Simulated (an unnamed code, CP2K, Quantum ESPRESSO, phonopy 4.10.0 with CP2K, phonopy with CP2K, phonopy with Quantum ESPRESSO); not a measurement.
# AlH3 (Pm-3m): what a setting does to phonons from forces, part 2 of 3

Aim: how the phonons of AlH3 (Pm-3m) from displaced cells move with one setting, and at what cost.

Quantum ESPRESSO 7.5; DFT LDA, scalar-relativistic, plane waves, JTH PAW pseudopotentials (first level; the others are named where they enter).

So far, highest optical zone-centre mode (no LO-TO term) (cm⁻¹): step 5 (force constants by phonopy, Quantum ESPRESSO LDA (own cell)) 1912.

The structure was built from a prototype and need not be the compound's stable phase.

### Step 7. Force constants by phonopy, cutoff 900 Ry

Level of this step: DFT LDA, Gaussian and plane waves, DZVP-MOLOPT-SR-GTH basis, GTH pseudopotentials (phonopy 4.10.0 with CP2K).

Input file phonons.py:

```python
import numpy as np
import phonopy

ph = phonopy.load('phonopy_disp.yaml', produce_fc=False, is_nac=False)
f = np.load('forces.npy')
ph.forces = f - f.mean(axis=1, keepdims=True)
ph.produce_force_constants()
ph.symmetrize_force_constants()
ph.run_qpoints([[0, 0, 0]])
print('THz', np.round(ph.qpoints.frequencies[0], 3))
ph.set_irreps([0, 0, 0], degeneracy_tolerance=0.05)
ph.show_irreps()
```

The run is started by

```sh
$ python phonons.py
```

The log of the run:

```text
THz [-0.     0.     0.    15.632 15.632 15.632 17.758 17.758 17.758 56.411
 56.411 56.411]

-------------------------------
  Irreducible representations
-------------------------------
q-point: [0. 0. 0.]
Point group: m-3m
Point group at q-point: m-3m

Original rotation matrices:

     1         2         3         4         5         6
 --------  --------  --------  --------  --------  --------
  1  0  0  -1  0  0   0 -1  0   0  1  0  -1  0  0   1  0  0
  0  1  0   0 -1  0   1  0  0  -1  0  0   0 -1  0   0  1  0
  0  0  1   0  0 -1   0  0  1   0  0 -1   0  0  1   0  0 -1

     7         8         9        10        11        12
 --------  --------  --------  --------  --------  --------
[...]
13        14        15        16        17        18
 --------  --------  --------  --------  --------  --------
[...]
37        38        39        40        41        42
[...]
43        44        45        46        47        48
[...]
Transformation matrix:

 1.000  0.000  0.000
 0.000  1.000  0.000
 0.000  0.000  1.000
[...]
C4^2       sgh       C2        sgd       C3        S6
[...]
C2        sgd       C3        S6        C4        S4
[...]
C3        S6        C2        sgd       C3        S6
[...]
C4        S4        C3        S6        C4        S4
[...]
C3        S6        C2        sgd       C3        S6
 --------  --------  --------  --------  --------  --------
[...]
C2        sgd       C3        S6        C4        S4
 --------  --------  --------  --------  --------  --------
[...]
0  0 -1   0  0  1   0  0 -1   0  0  1   0  0 -1   0  0  1
  0 -1  0   0  1  0  -1  0  0   1  0  0   0  1  0   0 -1  0

Character table:

  1 (  -0.000): T1u
    ( 3,   0.0) ( 3, 180.0) ( 1,   0.0) ( 1, 180.0) ( 1, 180.0) ( 1,   0.0)
    ( 1,   0.0) ( 1, 180.0) ( 1, 180.0) ( 1,   0.0) ( 1, 180.0) ( 1,   0.0)
    ( 1, 180.0) ( 1,   0.0) ( 1, 180.0) ( 1,   0.0) ( 0,   0.0) ( 0,   0.0)
[...]
4 (  15.632): T1u
[...]
7 (  17.758): T2u
[...]
10 (  56.411): T1u
[...]
( 0,   0.0) ( 0,   0.0) ( 1, 180.0) ( 1,   0.0) ( 0,   0.0) ( 0,   0.0)
    ( 1, 180.0) ( 1,   0.0) ( 0,   0.0) ( 0,   0.0) ( 1,   0.0) ( 1, 180.0)
```

The highest optical mode goes from 1912 cm⁻¹ in the first run to 1882 cm⁻¹ in the same cell.

### Step 8. Side by side: Quantum ESPRESSO LDA JTH PAW 40 (own cell) and CP2K LDA DZVP-MOLOPT-SR-GTH 900

Both runs label their modes, so like is set beside like.

Worked out from the results:

* root-mean-square difference: 33.63 cm⁻¹
* largest difference: 39.69 cm⁻¹

Optical modes, paired by symmetry label. Frequencies side by side, by row:

```
q (reciprocal lattice)  mode  Quantum ESPRESSO LDA JTH PAW 40 (own cell) (cm⁻¹)  CP2K LDA DZVP-MOLOPT-SR-GTH 900 (cm⁻¹)
                 0 0 0     4                                              481.7                                   521.4
                 0 0 0     5                                              481.7                                   521.4
                 0 0 0     6                                              481.7                                   521.4
                 0 0 0     7                                              562.4                                   592.3
                 0 0 0     8                                              562.4                                   592.3
                 0 0 0     9                                              562.4                                   592.3
                 0 0 0    10                                               1912                                    1882
                 0 0 0    11                                               1912                                    1882
                 0 0 0    12                                               1912                                    1882
```

The largest difference on the solved modes is 39.7 cm⁻¹, 2.1 % of the first level's highest frequency, on a mode that goes from 482 to 521 cm⁻¹.

### Step 9. Displaced cells, cutoff 150 Ry

Input file forces.py:

```python
import os
import numpy as np
from ase.io import read, write
from ase.units import Rydberg
from ase.calculators.cp2k import CP2K
from glob import glob

INP = '''&FORCE_EVAL
 &DFT
  &XC
   &XC_FUNCTIONAL PADE
   &END
  &END
  &MGRID
   REL_CUTOFF 60
  &END
  &QS
   EPS_DEFAULT 1E-12
  &END
  &KPOINTS
   SCHEME MONKHORST-PACK 12 12 12
   GAMMA_CENTERED T
  &END
  &SCF
   EPS_SCF 2E-8
   SCF_GUESS ATOMIC
   ADDED_MOS 8
   &DIAGONALIZATION
   &END
   &MIXING
    METHOD BROYDEN_MIXING
    ALPHA 0.2
    NBUFFER 10
   &END
   &SMEAR
    METHOD FERMI_DIRAC
    ELECTRONIC_TEMPERATURE 1160
   &END
  &END
 &END
&END'''

def calculator(label):
    return CP2K(command='mpirun -n 4 cp2k.psmp -s', label=label, xc=None, basis_set='DZVP-MOLOPT-SR-GTH', basis_set_file='BASIS_MOLOPT',
                potential_file='GTH_POTENTIALS', pseudo_potential='GTH-PADE', cutoff=150 * Rydberg, max_scf=200,
                stress_tensor=False, print_level='MEDIUM', inp=INP)

forces = []
for name in sorted(glob('POSCAR-*')):
    atoms = read(name, format='vasp')
    atoms.calc = calculator(name.replace('POSCAR', 'disp'))
    forces.append(atoms.get_forces())
    print(name, 'energy', round(atoms.get_potential_energy(), 6), 'eV  largest force', round(float(abs(forces[-1]).max()), 5), 'eV/A', flush=True)
    atoms.calc.close()
np.save('forces.npy', np.array(forces))
```

Input file POSCAR:

```
Al H 
 1.0000000000000000
     3.3857802000000001    0.0000000000000000    0.0000000000000000
     0.0000000000000000    3.3857802000000001    0.0000000000000000
     0.0000000000000000    0.0000000000000000    3.3857802000000001
 Al  H  
   1   3
Direct
  0.0000000000000000  0.0000000000000000  0.0000000000000000
  0.5000000000000000  0.0000000000000000  0.0000000000000000
  0.0000000000000000  0.5000000000000000  0.0000000000000000
  0.0000000000000000  0.0000000000000000  0.5000000000000000
```

Input file displace.py:

```python
import phonopy
from phonopy.interface.calculator import read_crystal_structure, write_supercells_with_displacements

cell, info = read_crystal_structure('POSCAR', interface_mode='vasp')
ph = phonopy.Phonopy(cell, supercell_matrix=[1, 1, 1], primitive_matrix='P')
ph.generate_displacements(distance=0.02)
write_supercells_with_displacements('vasp', ph.supercell, ph.supercells_with_displacements)
ph.save('phonopy_disp.yaml')
print(len(ph.supercells_with_displacements), 'displaced supercells of', len(ph.supercell), 'atoms')
```

The run is started by

```sh
$ python displace.py
$ python forces.py
```

The log of the run:

```text
POSCAR-001 energy -103.562911 eV  largest force 0.18918 eV/A
POSCAR-002 energy -103.563329 eV  largest force 0.84548 eV/A
```

The largest force components lie between 0.19 and 0.85 eV/Å. The forces don't sum to zero: up to 0.67 eV/Å is left over, a ripple of the grid that the frequencies inherit.

### Step 10. From forces to phonons, cutoff 150 Ry

phonons.py is that of step 7.

The run is started by

```sh
$ python phonons.py
```

The log of the run:

```text
THz [-105.457 -105.457 -105.457  -38.438  -38.438  -38.438   -0.       0.
    0.      92.063   92.063   92.063]

-------------------------------
  Irreducible representations
-------------------------------
q-point: [0. 0. 0.]
Point group: m-3m
Point group at q-point: m-3m

Original rotation matrices:

     1         2         3         4         5         6
 --------  --------  --------  --------  --------  --------
  1  0  0  -1  0  0   0 -1  0   0  1  0  -1  0  0   1  0  0
  0  1  0   0 -1  0   1  0  0  -1  0  0   0 -1  0   0  1  0
  0  0  1   0  0 -1   0  0  1   0  0 -1   0  0  1   0  0 -1

     7         8         9        10        11        12
 --------  --------  --------  --------  --------  --------
[...]
13        14        15        16        17        18
 --------  --------  --------  --------  --------  --------
[...]
37        38        39        40        41        42
[...]
43        44        45        46        47        48
[...]
Transformation matrix:

 1.000  0.000  0.000
 0.000  1.000  0.000
[...]
C4^2       sgh       C2        sgd       C3        S6
[...]
C2        sgd       C3        S6        C4        S4
[...]
C3        S6        C2        sgd       C3        S6
[...]
C4        S4        C3        S6        C4        S4
[...]
C3        S6        C2        sgd       C3        S6
 --------  --------  --------  --------  --------  --------
[...]
C2        sgd       C3        S6        C4        S4
 --------  --------  --------  --------  --------  --------
[...]
0  0 -1   0  0  1   0  0 -1   0  0  1   0  0 -1   0  0  1
  0 -1  0   0  1  0  -1  0  0   1  0  0   0  1  0   0 -1  0

Character table:

  1 (-105.457): T2u
    ( 3,   0.0) ( 3, 180.0) ( 1, 180.0) ( 1,   0.0) ( 1, 180.0) ( 1,   0.0)
    ( 1, 180.0) ( 1,   0.0) ( 1, 180.0) ( 1,   0.0) ( 1,   0.0) ( 1, 180.0)
    ( 1, 180.0) ( 1,   0.0) ( 1,   0.0) ( 1, 180.0) ( 0,   0.0) ( 0,   0.0)
[...]
4 ( -38.438): T1u
[...]
7 (  -0.000): T1u
[...]
10 (  92.063): T1u
[...]
( 0,   0.0) ( 0,   0.0) ( 1, 180.0) ( 1,   0.0) ( 0,   0.0) ( 0,   0.0)
    ( 1, 180.0) ( 1,   0.0) ( 0,   0.0) ( 0,   0.0) ( 1,   0.0) ( 1, 180.0)
```

The highest optical mode goes from 1912 cm⁻¹ in the first run to 3071 cm⁻¹ in the same cell. An imaginary mode of 3518i cm⁻¹ appears.

### Step 11. Side by side: Quantum ESPRESSO LDA JTH PAW 40 (own cell) and CP2K LDA DZVP-MOLOPT-SR-GTH 150

Worked out from the results:

```
root-mean-square difference : 2652 cm⁻¹
largest difference          : 4080 cm⁻¹
```

Optical modes, paired by symmetry label. Frequencies side by side, by row:

| q (reciprocal lattice) | mode | Quantum ESPRESSO LDA JTH PAW 40 (own cell) (cm⁻¹) | CP2K LDA DZVP-MOLOPT-SR-GTH 150 (cm⁻¹) |
| --- | --- | --- | --- |
| 0 0 0 | 4 | 481.7 | -1282 |
| 0 0 0 | 5 | 481.7 | -1282 |
| 0 0 0 | 6 | 481.7 | -1282 |
| 0 0 0 | 7 | 562.4 | -3518 |
| 0 0 0 | 8 | 562.4 | -3518 |
| 0 0 0 | 9 | 562.4 | -3518 |
| 0 0 0 | 10 | 1912 | 3071 |
| 0 0 0 | 11 | 1912 | 3071 |
| 0 0 0 | 12 | 1912 | 3071 |

The largest difference on the solved modes is 4080.1 cm⁻¹, 213 % of the first level's highest frequency, on a mode that goes from 562 to 3518i cm⁻¹.

### Step 12. Forces on displaced atoms, cutoff 250 Ry

Edit forces.py of step 9 so:

```diff
@@ -44,3 +44,3 @@
     return CP2K(command='mpirun -n 4 cp2k.psmp -s', label=label, xc=None, basis_set='DZVP-MOLOPT-SR-GTH', basis_set_file='BASIS_MOLOPT',
-                potential_file='GTH_POTENTIALS', pseudo_potential='GTH-PADE', cutoff=150 * Rydberg, max_scf=200,
+                potential_file='GTH_POTENTIALS', pseudo_potential='GTH-PADE', cutoff=250 * Rydberg, max_scf=200,
                 stress_tensor=False, print_level='MEDIUM', inp=INP)
```

POSCAR is that of step 9.

displace.py is that of step 9.

The run is started by

```sh
$ python displace.py
$ python forces.py
```

The log of the run:

```text
POSCAR-001 energy -103.636841 eV  largest force 0.18924 eV/A
POSCAR-002 energy -103.63729 eV  largest force 0.17555 eV/A
```

The largest force components lie between 0.18 and 0.19 eV/Å.

### Step 13. Force constants by phonopy, cutoff 250 Ry

phonons.py is that of step 10.

The run is started by

```sh
$ python phonons.py
```

The log of the run:

```text
THz [-0.     0.     0.    15.521 15.521 15.521 17.366 17.366 17.366 56.311
 56.311 56.311]

-------------------------------
  Irreducible representations
-------------------------------
q-point: [0. 0. 0.]
Point group: m-3m
Point group at q-point: m-3m

Original rotation matrices:

     1         2         3         4         5         6
 --------  --------  --------  --------  --------  --------
  1  0  0  -1  0  0   0 -1  0   0  1  0  -1  0  0   1  0  0
  0  1  0   0 -1  0   1  0  0  -1  0  0   0 -1  0   0  1  0
  0  0  1   0  0 -1   0  0  1   0  0 -1   0  0  1   0  0 -1

     7         8         9        10        11        12
 --------  --------  --------  --------  --------  --------
[...]
13        14        15        16        17        18
 --------  --------  --------  --------  --------  --------
[...]
37        38        39        40        41        42
[...]
43        44        45        46        47        48
[...]
Transformation matrix:

 1.000  0.000  0.000
 0.000  1.000  0.000
 0.000  0.000  1.000
[...]
C4^2       sgh       C2        sgd       C3        S6
[...]
C2        sgd       C3        S6        C4        S4
[...]
C3        S6        C2        sgd       C3        S6
[...]
C4        S4        C3        S6        C4        S4
[...]
C3        S6        C2        sgd       C3        S6
 --------  --------  --------  --------  --------  --------
[...]
C2        sgd       C3        S6        C4        S4
 --------  --------  --------  --------  --------  --------
[...]
0  0 -1   0  0  1   0  0 -1   0  0  1   0  0 -1   0  0  1
  0 -1  0   0  1  0  -1  0  0   1  0  0   0  1  0   0 -1  0

Character table:

  1 (  -0.000): T1u
    ( 3,   0.0) ( 3, 180.0) ( 1,   0.0) ( 1, 180.0) ( 1, 180.0) ( 1,   0.0)
    ( 1,   0.0) ( 1, 180.0) ( 1, 180.0) ( 1,   0.0) ( 1, 180.0) ( 1,   0.0)
    ( 1, 180.0) ( 1,   0.0) ( 1, 180.0) ( 1,   0.0) ( 0,   0.0) ( 0,   0.0)
[...]
4 (  15.521): T1u
[...]
7 (  17.366): T2u
[...]
10 (  56.311): T1u
[...]
( 0,   0.0) ( 0,   0.0) ( 1, 180.0) ( 1,   0.0) ( 0,   0.0) ( 0,   0.0)
    ( 1, 180.0) ( 1,   0.0) ( 0,   0.0) ( 0,   0.0) ( 1,   0.0) ( 1, 180.0)
```

The highest optical mode goes from 1912 cm⁻¹ in the first run to 1878 cm⁻¹ in the same cell.

### Step 14. Side by side: Quantum ESPRESSO LDA JTH PAW 40 (own cell) and CP2K LDA DZVP-MOLOPT-SR-GTH 250

Numbers from this step:

* root-mean-square difference: 30.08 cm⁻¹
* largest difference: 35.99 cm⁻¹

Optical modes, paired by symmetry label. Frequencies side by side, by row:

```csv
q (reciprocal lattice),mode,Quantum ESPRESSO LDA JTH PAW 40 (own cell) (cm⁻¹),CP2K LDA DZVP-MOLOPT-SR-GTH 250 (cm⁻¹)
0 0 0,4,481.7,517.7
0 0 0,5,481.7,517.7
0 0 0,6,481.7,517.7
0 0 0,7,562.4,579.2
0 0 0,8,562.4,579.2
0 0 0,9,562.4,579.2
0 0 0,10,1912,1878
0 0 0,11,1912,1878
0 0 0,12,1912,1878
```

The largest difference on the solved modes is 36.0 cm⁻¹, 1.9 % of the first level's highest frequency, on a mode that goes from 482 to 518 cm⁻¹.

### Step 15. Displaced cells, cutoff 400 Ry

Edit forces.py of step 12 so:

```diff
@@ -44,3 +44,3 @@
     return CP2K(command='mpirun -n 4 cp2k.psmp -s', label=label, xc=None, basis_set='DZVP-MOLOPT-SR-GTH', basis_set_file='BASIS_MOLOPT',
-                potential_file='GTH_POTENTIALS', pseudo_potential='GTH-PADE', cutoff=250 * Rydberg, max_scf=200,
+                potential_file='GTH_POTENTIALS', pseudo_potential='GTH-PADE', cutoff=400 * Rydberg, max_scf=200,
                 stress_tensor=False, print_level='MEDIUM', inp=INP)
```

POSCAR is that of step 12.

displace.py is that of step 12.

The run is started by

```sh
$ python displace.py
$ python forces.py
```

The log of the run:

```text
POSCAR-001 energy -103.636976 eV  largest force 0.18924 eV/A
POSCAR-002 energy -103.637412 eV  largest force 0.17636 eV/A
```

The largest force components lie between 0.18 and 0.19 eV/Å.

### Step 16. Force constants by phonopy, cutoff 400 Ry

phonons.py is that of step 13.

The run is started by

```sh
$ python phonons.py
```

The log of the run:

```text
THz [-0.     0.     0.    15.632 15.632 15.632 17.757 17.757 17.757 56.411
 56.411 56.411]

-------------------------------
  Irreducible representations
-------------------------------
q-point: [0. 0. 0.]
Point group: m-3m
Point group at q-point: m-3m

Original rotation matrices:

     1         2         3         4         5         6
 --------  --------  --------  --------  --------  --------
  1  0  0  -1  0  0   0 -1  0   0  1  0  -1  0  0   1  0  0
  0  1  0   0 -1  0   1  0  0  -1  0  0   0 -1  0   0  1  0
  0  0  1   0  0 -1   0  0  1   0  0 -1   0  0  1   0  0 -1

     7         8         9        10        11        12
 --------  --------  --------  --------  --------  --------
[...]
13        14        15        16        17        18
 --------  --------  --------  --------  --------  --------
[...]
37        38        39        40        41        42
[...]
43        44        45        46        47        48
[...]
Transformation matrix:

 1.000  0.000  0.000
 0.000  1.000  0.000
 0.000  0.000  1.000
[...]
C4^2       sgh       C2        sgd       C3        S6
[...]
C2        sgd       C3        S6        C4        S4
[...]
C3        S6        C2        sgd       C3        S6
[...]
C4        S4        C3        S6        C4        S4
[...]
C3        S6        C2        sgd       C3        S6
 --------  --------  --------  --------  --------  --------
[...]
C2        sgd       C3        S6        C4        S4
 --------  --------  --------  --------  --------  --------
[...]
0  0 -1   0  0  1   0  0 -1   0  0  1   0  0 -1   0  0  1
  0 -1  0   0  1  0  -1  0  0   1  0  0   0  1  0   0 -1  0

Character table:

  1 (  -0.000): T1u
    ( 3,   0.0) ( 3, 180.0) ( 1,   0.0) ( 1, 180.0) ( 1, 180.0) ( 1,   0.0)
    ( 1,   0.0) ( 1, 180.0) ( 1, 180.0) ( 1,   0.0) ( 1, 180.0) ( 1,   0.0)
    ( 1, 180.0) ( 1,   0.0) ( 1, 180.0) ( 1,   0.0) ( 0,   0.0) ( 0,   0.0)
[...]
4 (  15.632): T1u
[...]
7 (  17.757): T2u
[...]
10 (  56.411): T1u
[...]
( 0,   0.0) ( 0,   0.0) ( 1, 180.0) ( 1,   0.0) ( 0,   0.0) ( 0,   0.0)
    ( 1, 180.0) ( 1,   0.0) ( 0,   0.0) ( 0,   0.0) ( 1,   0.0) ( 1, 180.0)
```

The highest optical mode goes from 1912 cm⁻¹ in the first run to 1882 cm⁻¹ in the same cell.

### Step 17. Side by side: Quantum ESPRESSO LDA JTH PAW 40 (own cell) and CP2K LDA DZVP-MOLOPT-SR-GTH 400

Numbers from this step:

* root-mean-square difference: 33.63 cm⁻¹
* largest difference: 39.69 cm⁻¹

Optical modes, paired by symmetry label. Frequencies side by side, by row:

```csv
q (reciprocal lattice),mode,Quantum ESPRESSO LDA JTH PAW 40 (own cell) (cm⁻¹),CP2K LDA DZVP-MOLOPT-SR-GTH 400 (cm⁻¹)
0 0 0,4,481.7,521.4
0 0 0,5,481.7,521.4
0 0 0,6,481.7,521.4
0 0 0,7,562.4,592.3
0 0 0,8,562.4,592.3
0 0 0,9,562.4,592.3
0 0 0,10,1912,1882
0 0 0,11,1912,1882
0 0 0,12,1912,1882
```

The largest difference on the solved modes is 39.7 cm⁻¹, 2.1 % of the first level's highest frequency, on a mode that goes from 482 to 521 cm⁻¹.

(Part 2 of 3 ends here.)

[Host names and launcher messages were left out of these logs when they were recorded.]

[Logs are printed without paths, hosts, clocks, repeated set-up lines and the standing remarks that a program may print on its own settings, such as how far it seeks lower states.]

[Hosts, paths, dates, database ids (printed as entryN), source tags and the programs' standing remarks are cut or masked in the printed files.]
